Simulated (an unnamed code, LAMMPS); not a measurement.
**What do other settings change for Al77Cu23 (at. %) with crystalline order left by the classical run (87 atoms)?**

Density of this cell: 3.68 g/cm³. The cell holds 87 atoms: 67 Al and 20 Cu. Its edges and angles: a = 11.156 Å, b = 11.156 Å, c = 11.156 Å, α = 90.0°, β = 90.0°, γ = 90.0°. 87 atoms (67 Al, 20 Cu) placed at random at 3.36 g/cm³, melted at 1800 K for 10 ps at fixed volume with the EAM Al-Cu potential (Cai and Ye, Phys. Rev. B 54, 8398 (1996)). Quenched from 1800 K to 300 K at 30 K/ps and zero pressure, held 5 ps.

Geometry: as built.

Reference run: Kohn-Sham DFT, PBE, PAW (set soft_2), plane waves (unnamed code), cutoff 420 eV, k-mesh 2×2×2, fermi-dirac smearing of 0.1 eV.

| Quantity | Value |
| --- | --- |
| r.m.s. force component | 0.3394 eV/Å |
| pressure | -0.4012 GPa |
| spacing of highest filled and lowest empty level | 0.0356 eV |
| SCF cycles | 9 |
| time | 4.3 min on 4 threads of Arm Neoverse V1, shared host |

**Question.** The same geometry is run again with each of these changes. How far do the results move, and how long does each run take?
- accuracy high
- dispersion D3(BJ)
- Γ point alone

Each row is set against the plane-wave reference (Kohn-Sham DFT, PBE, PAW (set soft_2), plane waves; r.m.s. force component 0.339 eV/Å). Energies are set beside the reference only for runs with its functional, potentials and electron count. Times are for 4 threads of Arm Neoverse V1, shared host. The reference's time includes ELF and grids, which some other runs skip.

```csv
run,"Δ force, r.m.s. (meV/Å)",share of r.m.s. force (%),Δ energy (meV/atom),Δ pressure (GPa),cycles,time,host memory (GiB)
reference,-,-,-,-,9,4.3 min,6.0
accuracy high,0.004,0.0011,0,0,11,4.9 min,6.3
dispersion D3(BJ),3.55,1.05,-,-3.80,9,4.1 min,6.0
Γ point alone,126,37.1,98.9,0.347,10,24 s,1.7
```

The change to dispersion D3(BJ) moves the forces by 3.6 meV/Å r.m.s. (1.0 %). Among numerical settings the force difference runs from 0.004 meV/Å (accuracy high) to 126 meV/Å (Γ point alone). The electron count is odd and the run has no spin polarisation.

[Logs are printed without paths, hosts, clocks, repeated set-up lines and the standing remarks that a program may print on its own settings, such as how far it seeks lower states.]

[Hosts, paths, dates, database ids (printed as entryN), source tags and the programs' standing remarks are cut or masked in the printed files.]
